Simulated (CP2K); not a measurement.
# Inner-shell spectrum of disiloxane, part 2 of 3

Aim: the absorption lines of gas-phase disiloxane (Si L₂,₃ and O K edges), atom by atom, and how they depend on functional, basis and the core-level correction.

CP2K 2026.2; core excitations of disiloxane by linear-response TDDFT with core-valence separation.

So far. Step 2 (Relaxing the start structure): The optimisation converged. Bond lengths (Å): Si1–O2 1.647, O2–Si3 1.647, Si–H 1.486 to 1.492. Step 4 (GW2X correction, Si L₂,₃ edge): The lowest line over the strength cut lies at 104.90 eV, against 100.99 eV (PBEh(45%), aug-pc-1).

## 5. O K edge, PBEh(45%), aug-pc-1

Level of this step: core excitations by linear-response TDDFT with core-valence separation, all-electron GAPW, PBEh(45%) (CP2K).

One atom of each bonding pattern is excited: O2 (bonded to 2 Si).

run.inp reads:

```
&GLOBAL
  PROJECT mol
  RUN_TYPE ENERGY
  PRINT_LEVEL LOW
  PREFERRED_DIAG_LIBRARY SCALAPACK
&END GLOBAL
&FORCE_EVAL
  &DFT
    BASIS_SET_FILE_NAME EMSL_BASIS_SETS
    POTENTIAL_FILE_NAME POTENTIAL
    AUTO_BASIS RI_XAS MEDIUM
    CHARGE 0
    &MGRID
      CUTOFF 300
      REL_CUTOFF 50
      NGRIDS 5
    &END MGRID
    &QS
      METHOD GAPW
    &END QS
    &POISSON
      PERIODIC NONE
      PSOLVER WAVELET
    &END POISSON
    &SCF
      SCF_GUESS ATOMIC
      EPS_SCF 1.0E-07
      MAX_SCF 60
    &END SCF
    &XC
      &XC_FUNCTIONAL
        &HYB_GGA_XC_PBEH
          _BETA 0.45
        &END HYB_GGA_XC_PBEH
      &END XC_FUNCTIONAL
      &HF
        FRACTION 0.45
        &MEMORY
          MAX_MEMORY 3600
        &END MEMORY
      &END HF
    &END XC
    &XAS_TDP
      &DONOR_STATES
        DEFINE_EXCITED BY_INDEX
        ATOM_LIST 2
        STATE_TYPES 1s
        N_SEARCH 11
        LOCALIZE
      &END DONOR_STATES
      TAMM_DANCOFF T
      N_EXCITED 30
      GRID O 150 200
      &KERNEL
        RI_REGION 3
        &XC_FUNCTIONAL
          &HYB_GGA_XC_PBEH
            _BETA 0.45
          &END HYB_GGA_XC_PBEH
        &END XC_FUNCTIONAL
        &EXACT_EXCHANGE
          FRACTION 0.45
        &END EXACT_EXCHANGE
      &END KERNEL
    &END XAS_TDP
    &LOCALIZE
    &END LOCALIZE
  &END DFT
  &SUBSYS
    &CELL
      ABC 13 13 13
      PERIODIC NONE
    &END CELL
    &TOPOLOGY
      &CENTER_COORDINATES
      &END CENTER_COORDINATES
    &END TOPOLOGY
    &COORD
      Si    1.515458   -0.320287    0.044571
      O    -0.019996   -0.258495   -0.548677
      Si   -1.519550    0.279505   -0.130451
      H     2.382551   -0.952502   -0.984393
      H     2.007607    1.056094    0.344789
      H     1.555158   -1.126035    1.299530
      H    -1.999199   -0.424248    1.094587
      H    -2.440681    0.000046   -1.263179
      H    -1.481348    1.745923    0.143223
    &END COORD
    &KIND Si
      BASIS_SET aug-pc-1
      POTENTIAL ALL
    &END KIND
    &KIND O
      BASIS_SET aug-pc-1
      POTENTIAL ALL
    &END KIND
    &KIND H
      BASIS_SET aug-pc-1
      POTENTIAL ALL
    &END KIND
  &END SUBSYS
&END FORCE_EVAL
```

Command:

```
$ OMP_NUM_THREADS=2 cp2k.psmp -i run.inp -o run.out
```

Numbers of over 12 decimals in the logs are rounded to 6 here.

Output:

```text
 [... SCF ...]
 Total energy:                                              -657.581862
 [...]
  # Start of calculations for donor state of type 1s for atom   2 of kind O
    The following localized MO(s) have been associated with the donor state(s)
    based on the overlap with the components of a minimal STO basis:
                                             Spin   MO index     overlap(sum)
                                                1          3          0.99903
    The next best overlap for spin 1 is 0.00000 for MO with index    1
    Mulliken population analysis retricted to the associated MO(s) yields:
                                                  Spin  MO index     charge
                                                     1         3      0.999
    Calculations done:
    First singlet XAS excitation energy (eV):                529.305109
  !===========================================================================!
  !     End of TDDFPT driven X-rays absorption spectroscopy calculations      !
  !===========================================================================!
 ENERGY| Total FORCE_EVAL ( QS ) energy [hartree]           -657.581862
```

Run time: 59 s. Hardware: 2 threads of Intel Xeon 6975P-C (Granite Rapids), shared host; peak memory 1.5 GiB; 93 s of CPU time.

131 basis functions. The leading line of an atom is its first one with 35 % of the strongest within 2.5 eV of its lowest line over the strength cut. The first lines with a strength over 0.0015, states within 0.01 eV together:

```
               atom  energy (eV)  states  strength, one atom
O2 (bonded to 2 Si)       529.30       1              0.0046
                          530.80       1              0.0214
                          530.82       1              0.0101
                          531.21       1              0.0108
                          532.78       1              0.0064
                          533.05       1              0.0067
                          533.08       1              0.0024
```

On this uncorrected scale the thresholds (GW2X ionisation energy less its shift, from the run below) lie at O2 532.5 eV; lines above them are discretised continuum.

Broadened with Gaussians of full width 0.5 eV, alike atoms added (oscillator strength per eV; rows of zeros left out):

```
E (eV)    sum
529.00  0.003
529.25  0.008
529.50  0.006
529.75  0.001
530.25  0.002
530.50  0.021
530.75  0.059
531.00  0.051
531.25  0.027
531.50  0.009
531.75  0.003
532.00  0.004
532.25  0.003
532.50  0.006
532.75  0.022
533.00  0.043
533.25  0.039
533.50  0.014
533.75  0.004
534.00  0.002
534.25  0.002
534.50  0.003
534.75  0.003
535.00  0.003
535.25  0.009
535.50  0.013
535.75  0.006
536.00  0.002
536.25  0.003
```

## 6. GW2X correction, O K edge

Changed: GW2X switched on. The orbitals of the earlier run with this functional and basis are copied in, so most of the SCF is skipped.

Edit run.inp of step 5 so:

```diff
@@ -25,3 +25,3 @@
     &SCF
-      SCF_GUESS ATOMIC
+      SCF_GUESS RESTART
       EPS_SCF 1.0E-07
@@ -64,2 +64,4 @@
       &END KERNEL
+      &GW2X
+      &END GW2X
     &END XAS_TDP
```

Output:

```text
 [... SCF ...]
 Total energy:                                              -657.581862
 [...]
  # Start of calculations for donor state of type 1s for atom   2 of kind O
    The following localized MO(s) have been associated with the donor state(s)
    based on the overlap with the components of a minimal STO basis:
                                             Spin   MO index     overlap(sum)
                                                1          3          0.99903
[...]
4                        0.000077
      Final GW2X shift for this donor MO (eV):   4.125257
    Calculations done:
    First singlet XAS excitation energy (eV):                533.430367
    Ionization potentials for XPS (GW2X):                    536.637448
  !===========================================================================!
  !     End of TDDFPT driven X-rays absorption spectroscopy calculations      !
  !===========================================================================!
 ENERGY| Total FORCE_EVAL ( QS ) energy [hartree]           -656.254530
```

Elapsed: 17 s, on 2 threads; peak memory 1.4 GiB; 26 s of CPU time.

The closing ENERGY line (-656.255 Ha) differs from the SCF total energy (-657.582 Ha); it is printed after the GW2X step and isn't used here.

Against PBEh(45%) in aug-pc-1, the leading line moves by +4.12 eV, to 534.92 eV.

```
atom  GW2X shift (eV)  core ionisation energy (eV)  leading line (eV)  term value (eV)
  O2             4.13                       536.64             534.92             1.72
```

## 7. Another functional, Si L₂,₃ edge

Changed: functional from PBEh(45%) to PBE.

run.inp reads:

```
&GLOBAL
  PROJECT mol
  RUN_TYPE ENERGY
  PRINT_LEVEL LOW
  PREFERRED_DIAG_LIBRARY SCALAPACK
&END GLOBAL
&FORCE_EVAL
  &DFT
    BASIS_SET_FILE_NAME EMSL_BASIS_SETS
    POTENTIAL_FILE_NAME POTENTIAL
    AUTO_BASIS RI_XAS MEDIUM
    CHARGE 0
    &MGRID
      CUTOFF 300
      REL_CUTOFF 50
      NGRIDS 5
    &END MGRID
    &QS
      METHOD GAPW
    &END QS
    &POISSON
      PERIODIC NONE
      PSOLVER WAVELET
    &END POISSON
    &SCF
      SCF_GUESS ATOMIC
      EPS_SCF 1.0E-07
      MAX_SCF 60
    &END SCF
    &RELATIVISTIC
      METHOD ZORA
      ZORA_TYPE MP
      TRANSFORMATION ATOM
    &END RELATIVISTIC
    &XC
      &XC_FUNCTIONAL
        &PBE
        &END PBE
      &END XC_FUNCTIONAL
    &END XC
    &XAS_TDP
      &DONOR_STATES
        DEFINE_EXCITED BY_INDEX
        ATOM_LIST 1
        STATE_TYPES 2p
        N_SEARCH 11
        LOCALIZE
      &END DONOR_STATES
      TAMM_DANCOFF T
      N_EXCITED 16
      EXCITATIONS RCS_SINGLET
      EXCITATIONS RCS_TRIPLET
      SOC
      GRID Si 150 200
      &KERNEL
        RI_REGION 3
        &XC_FUNCTIONAL
          &PBE
          &END PBE
        &END XC_FUNCTIONAL
      &END KERNEL
    &END XAS_TDP
    &LOCALIZE
    &END LOCALIZE
  &END DFT
  &SUBSYS
    &CELL
      ABC 13 13 13
      PERIODIC NONE
    &END CELL
    &TOPOLOGY
      &CENTER_COORDINATES
      &END CENTER_COORDINATES
    &END TOPOLOGY
    &COORD
      Si    1.515458   -0.320287    0.044571
      O    -0.019996   -0.258495   -0.548677
      Si   -1.519550    0.279505   -0.130451
      H     2.382551   -0.952502   -0.984393
      H     2.007607    1.056094    0.344789
      H     1.555158   -1.126035    1.299530
      H    -1.999199   -0.424248    1.094587
      H    -2.440681    0.000046   -1.263179
      H    -1.481348    1.745923    0.143223
    &END COORD
    &KIND Si
      BASIS_SET aug-pc-1
      POTENTIAL ALL
    &END KIND
    &KIND O
      BASIS_SET aug-pc-1
      POTENTIAL ALL
    &END KIND
    &KIND H
      BASIS_SET aug-pc-1
      POTENTIAL ALL
    &END KIND
  &END SUBSYS
&END FORCE_EVAL
```

Output:

```text
 [... SCF ...]
 Total energy:                                              -659.273654
 [...]
  # Start of calculations for donor state of type 2p for atom   1 of kind Si
    The following localized MO(s) have been associated with the donor state(s)
    based on the overlap with the components of a minimal STO basis:
                                             Spin   MO index     overlap(sum)
                                                1          7          1.60035
[...]
1        11      1.000
    Calculations done:
    First singlet XAS excitation energy (eV):                 93.707735
    First triplet XAS excitation energy (eV):                 93.675728
    First SOC XAS excitation energy (eV):                     93.478803
  !===========================================================================!
  !     End of TDDFPT driven X-rays absorption spectroscopy calculations      !
  !===========================================================================!
 ENERGY| Total FORCE_EVAL ( QS ) energy [hartree]           -659.273654
```

It took 31 s on 2 threads; peak memory 1.1 GiB; 48 s of CPU time.

The lowest line over the strength cut lies at 93.49 eV, against 100.99 eV (PBEh(45%), aug-pc-1).

## 8. Another basis, Si L₂,₃ edge

Changed: basis from aug-pc-1 to pc-2.

run.inp reads:

```
&GLOBAL
  PROJECT mol
  RUN_TYPE ENERGY
  PRINT_LEVEL LOW
  PREFERRED_DIAG_LIBRARY SCALAPACK
&END GLOBAL
&FORCE_EVAL
  &DFT
    BASIS_SET_FILE_NAME EMSL_BASIS_SETS
    POTENTIAL_FILE_NAME POTENTIAL
    AUTO_BASIS RI_XAS MEDIUM
    CHARGE 0
    &MGRID
      CUTOFF 300
      REL_CUTOFF 50
      NGRIDS 5
    &END MGRID
    &QS
      METHOD GAPW
    &END QS
    &POISSON
      PERIODIC NONE
      PSOLVER WAVELET
    &END POISSON
    &SCF
      SCF_GUESS ATOMIC
      EPS_SCF 1.0E-07
      MAX_SCF 60
    &END SCF
    &RELATIVISTIC
      METHOD ZORA
      ZORA_TYPE MP
      TRANSFORMATION ATOM
    &END RELATIVISTIC
    &XC
      &XC_FUNCTIONAL
        &HYB_GGA_XC_PBEH
          _BETA 0.45
        &END HYB_GGA_XC_PBEH
      &END XC_FUNCTIONAL
      &HF
        FRACTION 0.45
        &MEMORY
          MAX_MEMORY 3600
        &END MEMORY
      &END HF
    &END XC
    &XAS_TDP
      &DONOR_STATES
        DEFINE_EXCITED BY_INDEX
        ATOM_LIST 1
        STATE_TYPES 2p
        N_SEARCH 11
        LOCALIZE
      &END DONOR_STATES
      TAMM_DANCOFF T
      N_EXCITED 16
      EXCITATIONS RCS_SINGLET
      EXCITATIONS RCS_TRIPLET
      SOC
      GRID Si 150 200
      &KERNEL
        RI_REGION 3
        &XC_FUNCTIONAL
          &HYB_GGA_XC_PBEH
            _BETA 0.45
          &END HYB_GGA_XC_PBEH
        &END XC_FUNCTIONAL
        &EXACT_EXCHANGE
          FRACTION 0.45
        &END EXACT_EXCHANGE
      &END KERNEL
    &END XAS_TDP
    &LOCALIZE
    &END LOCALIZE
  &END DFT
  &SUBSYS
    &CELL
      ABC 13 13 13
      PERIODIC NONE
    &END CELL
    &TOPOLOGY
      &CENTER_COORDINATES
      &END CENTER_COORDINATES
    &END TOPOLOGY
    &COORD
      Si    1.515458   -0.320287    0.044571
      O    -0.019996   -0.258495   -0.548677
      Si   -1.519550    0.279505   -0.130451
      H     2.382551   -0.952502   -0.984393
      H     2.007607    1.056094    0.344789
      H     1.555158   -1.126035    1.299530
      H    -1.999199   -0.424248    1.094587
      H    -2.440681    0.000046   -1.263179
      H    -1.481348    1.745923    0.143223
    &END COORD
    &KIND Si
      BASIS_SET pc-2
      POTENTIAL ALL
    &END KIND
    &KIND O
      BASIS_SET pc-2
      POTENTIAL ALL
    &END KIND
    &KIND H
      BASIS_SET pc-2
      POTENTIAL ALL
    &END KIND
  &END SUBSYS
&END FORCE_EVAL
```

Output:

```text
 [... SCF ...]
 Total energy:                                              -659.444255
 [...]
  # Start of calculations for donor state of type 2p for atom   1 of kind Si
    The following localized MO(s) have been associated with the donor state(s)
    based on the overlap with the components of a minimal STO basis:
                                             Spin   MO index     overlap(sum)
                                                1          7          1.60339
[...]
1        11      1.000
    Calculations done:
    First singlet XAS excitation energy (eV):                100.988317
    First triplet XAS excitation energy (eV):                100.744081
    First SOC XAS excitation energy (eV):                    100.581464
  !===========================================================================!
  !     End of TDDFPT driven X-rays absorption spectroscopy calculations      !
  !===========================================================================!
 ENERGY| Total FORCE_EVAL ( QS ) energy [hartree]           -659.444255
```

Run time: 69 s. Hardware: 2 threads; peak memory 1.7 GiB.

The lowest line over the strength cut lies at 100.58 eV, against 100.99 eV (PBEh(45%), aug-pc-1).

```
                              atom  energy (eV)  states  strength, one atom
Si1 (bonded to O and 3 H), 2 alike       100.58       3              0.0004
                                         100.73       2              0.0054
                                         100.86       1              0.0024
                                         101.28       2              0.0054
```

## 9. Another basis, O K edge

Changed: basis from aug-pc-1 to pc-1.

Edit run.inp of step 5 so:

```diff
@@ -89,3 +89,3 @@
     &KIND Si
-      BASIS_SET aug-pc-1
+      BASIS_SET pc-1
       POTENTIAL ALL
@@ -93,3 +93,3 @@
     &KIND O
-      BASIS_SET aug-pc-1
+      BASIS_SET pc-1
       POTENTIAL ALL
@@ -97,3 +97,3 @@
     &KIND H
-      BASIS_SET aug-pc-1
+      BASIS_SET pc-1
       POTENTIAL ALL
```

Output:

```text
 [... SCF ...]
 Total energy:                                              -657.573859
 [...]
  # Start of calculations for donor state of type 1s for atom   2 of kind O
    The following localized MO(s) have been associated with the donor state(s)
    based on the overlap with the components of a minimal STO basis:
                                             Spin   MO index     overlap(sum)
                                                1          3          0.99902
    The next best overlap for spin 1 is 0.00000 for MO with index    1
    Mulliken population analysis retricted to the associated MO(s) yields:
                                                  Spin  MO index     charge
                                                     1         3      0.999
    Calculations done:
    First singlet XAS excitation energy (eV):                529.329169
  !===========================================================================!
  !     End of TDDFPT driven X-rays absorption spectroscopy calculations      !
  !===========================================================================!
 ENERGY| Total FORCE_EVAL ( QS ) energy [hartree]           -657.573859
```

Elapsed: 50 s, on 2 threads; peak memory 1.2 GiB.

Against PBEh(45%) in aug-pc-1, the leading line moves by +0.09 eV, to 530.89 eV; the strength of O2's goes from 0.0214 to 0.0270. The next line of O2 over the strength cut lies 0.24 eV higher, against 0.02.

```
               atom  energy (eV)  states  strength, one atom
O2 (bonded to 2 Si)       529.33       1              0.0059
                          530.89       1              0.0270
                          531.13       1              0.0113
                          531.70       1              0.0202
```

(Continued in part 3 of 3.)

[Banner, clock and machine lines of the logs are left out without a mark of their own.]

[Logs are printed without paths, hosts, clocks, repeated set-up lines and the standing remarks that a program may print on its own settings, such as how far it seeks lower states.]

[Hosts, paths, dates, database ids (printed as entryN), source tags and the programs' standing remarks are cut or masked in the printed files.]
